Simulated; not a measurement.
# Where N_i (4-fold void) puts its levels in the gap of AlN (F-43m)

Wanted: the transition levels of a self-interstitial in AlN (F-43m), from a cell of 54 host atoms with 1 N put in.

Calculated with an electronic-structure code; place-levels on r2SCAN runs: charge-transition levels and formation energies with image-charge correction and potential alignment at the atomic sites; PAW set soft_1.

## Step 1: Set-up

The cell holds 55 atoms: 27 Al and 28 N. Cell: a = 9.269 Å, b = 9.269 Å, c = 9.269 Å, α = 60.0°, β = 60.0°, γ = 60.0°. It derives from AlN (space group F-43m). Nearest the centre at fractional (0.250, 0.917, 0.250): N55 at 0.00 Å, Al21 at 1.89 Å, Al19 at 1.89 Å, Al3 at 1.89 Å, Al33 at 1.89 Å, N20 at 2.18 Å, N4 at 2.18 Å, N2 at 2.18 Å.

Structure file:

```xyz
55
Lattice="0.0000 6.5542 6.5542 6.5542 0.0000 6.5542 6.5542 6.5542 0.0000" Properties=species:S:1:pos:R:3 pbc="T T T"
Al    0.0000    0.0000    0.0000
N     1.0924    1.0924    1.0924
Al    2.1847    2.1847    0.0000
N     3.2771    3.2771    1.0924
Al    4.3695    4.3695    0.0000
N     5.4618    5.4618    1.0924
Al    2.1847    0.0000    2.1847
N     3.2771    1.0924    3.2771
Al    4.3695    2.1847    2.1847
N     5.4618    3.2771    3.2771
Al    6.5542    4.3695    2.1847
N     7.6466    5.4618    3.2771
Al    4.3695    0.0000    4.3695
N     5.4618    1.0924    5.4618
Al    6.5542    2.1847    4.3695
N     7.6466    3.2771    5.4618
Al    8.7389    4.3695    4.3695
N     9.8313    5.4618    5.4618
Al    0.0000    2.1847    2.1847
N     1.0924    3.2771    3.2771
Al    2.1847    4.3695    2.1847
N     3.2771    5.4618    3.2771
Al    4.3695    6.5542    2.1847
N     5.4618    7.6466    3.2771
Al    2.1847    2.1847    4.3695
N     3.2771    3.2771    5.4618
Al    4.3695    4.3695    4.3695
N     5.4618    5.4618    5.4618
Al    6.5542    6.5542    4.3695
N     7.6466    7.6466    5.4618
Al    4.3695    2.1847    6.5542
N     5.4618    3.2771    7.6466
Al    6.5542    4.3695    6.5542
N     7.6466    5.4618    7.6466
Al    8.7389    6.5542    6.5542
N     9.8313    7.6466    7.6466
Al    0.0000    4.3695    4.3695
N     1.0924    5.4618    5.4618
Al    2.1847    6.5542    4.3695
N     3.2771    7.6466    5.4618
Al    4.3695    8.7389    4.3695
N     5.4618    9.8313    5.4618
Al    2.1847    4.3695    6.5542
N     3.2771    5.4618    7.6466
Al    4.3695    6.5542    6.5542
N     5.4618    7.6466    7.6466
Al    6.5542    8.7389    6.5542
N     7.6466    9.8313    7.6466
Al    4.3695    4.3695    8.7389
N     5.4618    5.4618    9.8313
Al    6.5542    6.5542    8.7389
N     7.6466    7.6466    9.8313
Al    8.7389    8.7389    8.7389
N     9.8313    9.8313    9.8313
N     7.6466    3.2771    7.6466
```

Screening for the image-charge correction: ε∞ = 4.64, ε0 = 8.51, computed on the host (DFPT, PBEsol, on the r2SCAN cell), and a cell off the functional's own equilibrium shifts the ionic part.

The cell's shortest repeat is 9.3 Å.

## Step 2: What was run first

A transition level is the Fermi level at which two charge states cost the same, so each charge needs its own total energy, at its own relaxed structure.

Each atom starts 0.05 Å or so off its site in a random direction: a symmetric start keeps its symmetry, and would miss off-centre moves and Jahn–Teller distortions. Forces are taken at one point at (¼, ¼, ¼). The cell holds 3 electrons more than the neutral one, with a uniform background that keeps it neutral on the whole.

The sampling was tested on the host first: at the k-points planned (1x1x1 shifted 0.25 0.25 0.25) its energy lies 0.045 eV an atom from the dense-mesh value, so the final energies take a denser sampling.

One of the inputs; charge, spin and start change from state to state.

The input, qm3.relax/input.yaml:

```yaml
crystal:
  lattice:
    - [0.0, 2.18472995, 2.18472995]
    - [2.18472995, 0.0, 2.18472995]
    - [2.18472995, 2.18472995, 0.0]
  atoms:
    - { symbol: Al, position: [0.0, 0.0, 0.0] }
    - { symbol: "N", position: [0.25, 0.25, 0.25] }
  supercell: [3, 3, 3]
  defects: [{ interstitial: { symbol: "N", position: [0.25, 0.916667, 0.25] } }]
total_charge: -3
basis:
  ecutwfc: 500
  xc_grid: 2
hamiltonian:
  xc: r2scan
  pseudopotentials: { kind: paw, paw: { folder: soft_1 } }
kpoints:
  mp_grid: { grid: [1, 1, 1], shift: [0.25, 0.25, 0.25] }
scf:
  occupations: { method: fixed }
  max_iter: 100
output:
  forces: true
  charged_corrections: { epsilon: 4.64, static_epsilon: 8.51 }
relax:
  f_tol: 0.02
  max_steps: 80
  random_displacement: { amplitude: 0.05, seed: 5401 }
checkpoint:
  write: "../qm3.relax.run"
  compress: false
  write_wavefunctions: true
  write_every: 100000
```

Started as:

```sh
$ dft run input.yaml --threads 4 --pin off --max-ram 7536MiB --backend cpu --events-out ev --progress --plain --runs-dir out
```

Defect states can disperse in a cell of this size, so the energy is taken again at a 2×2×2 shifted mesh, on the relaxed structure.

The run of this state that the levels use, under r2SCAN:

The input, qm3.point/input.yaml:

```yaml
crystal:
  checkpoint: "../qm3.relax.run"
  host: checkpoint
total_charge: -3
basis:
  ecutwfc: 500
  xc_grid: 2
hamiltonian:
  xc: r2scan
  pseudopotentials: { kind: paw, paw: { folder: soft_1 } }
kpoints:
  mp_grid: { grid: [2, 2, 2], shift: [0.5, 0.5, 0.5] }
scf:
  occupations: { method: fermi_dirac, width: 0.01 }
  max_iter: 100
output:
  forces: true
  eigenvalues: true
  charged_corrections:
    epsilon: 4.64
    static_epsilon: 8.51
    defect_position: [0.25, 0.916667, 0.25]
  eigenstates: { localisation: true }
  populations: true
  band_densities: [{ bands: [v1, v1] }, { bands: [c1, c1] }]
  write_density: true
  write_potential: true
  volumetric_format: npy
checkpoint:
  read: "../qm3.relax.run"
  write: "../qm3.point.run"
  compress: false
  write_wavefunctions: false
  write_every: 100000
```

Relaxations under r2SCAN at one point at (¼, ¼, ¼); times on 4 threads of Intel Xeon Platinum 8259CL at 2.50GHz (Skylake/Cascade Lake), shared host:

```
charge  moment (μB)  occupations    outcome  steps  largest displacement against the far atoms (Å)     time
    −3            0        fixed  converged      7                                            0.23     60 s
    −3            2        fixed  converged     10                                            0.27  2.7 min
    −2            1        fixed  converged      9                                            0.24  2.3 min
    −1            0        fixed  converged     24                                            0.79  2.8 min
    −1            2        fixed  converged     10                                            0.26  3.2 min
     0            1        fixed  converged      8                                            0.12  2.4 min
    +1            0        fixed  converged     16                                            1.29  2.1 min
    +1            2        fixed  converged     17                                            1.54  4.6 min
```

Single points under r2SCAN at a 2×2×2 shifted mesh; times on 4 threads of Intel Xeon Platinum 8259CL at 2.50GHz (Skylake/Cascade Lake), shared host:

```
charge  moment (μB)  occupations    outcome     time
    −3            0  fermi-dirac  converged     39 s
    −3            2  fermi-dirac  converged     99 s
    −2            1  fermi-dirac  converged  1.7 min
    −1            0  fermi-dirac  converged     40 s
    −1            2  fermi-dirac  converged     96 s
     0            1  fermi-dirac  converged     93 s
    +1            0  fermi-dirac  converged     44 s
    +1            2  fermi-dirac  converged     96 s
```

Distances (Å) from N55 to the nearest atoms after relaxation with r2SCAN:

```
charge  moment (μB)       1.       2.       3.       4.       5.       6.
    −3            0  Al 1.75  Al 1.75  Al 1.75  Al 1.76   N 2.41   N 2.41
    −3            2  Al 1.79  Al 1.80  Al 1.81  Al 1.82   N 2.24   N 2.31
    −2            1  Al 1.80  Al 1.81  Al 1.81  Al 1.81   N 2.26   N 2.27
    −1            0   N 1.53  Al 1.74  Al 1.83  Al 2.18  Al 2.18   N 2.49
    −1            2  Al 1.84  Al 1.86  Al 1.86  Al 1.87   N 2.26   N 2.26
     0            1  Al 1.87  Al 1.90  Al 1.90  Al 1.94   N 2.26   N 2.27
    +1            0   N 1.28  Al 1.78  Al 1.93   N 2.50   N 2.50  Al 2.70
    +1            2   N 1.27  Al 1.86  Al 1.86  Al 2.58  Al 2.63   N 2.72
```

(Continued in part 2 of 3.)

[Logs are printed without paths, hosts, clocks, repeated set-up lines and the standing remarks that a program may print on its own settings, such as how far it seeks lower states.]

[Hosts, paths, dates, database ids (printed as entryN), source tags and the programs' standing remarks are cut or masked in the printed files.]

[Where a table of states has a column of steps, it counts the stored structures, which are thinned; the runs took as many ionic steps or more.]

[A defect's name tells the site on which it was built; relaxed atoms can leave that site.]

[For some hosts the program warned that the k-mesh of the response run may be too coarse for force constants and the static dielectric constant; such warnings are not shown here.]
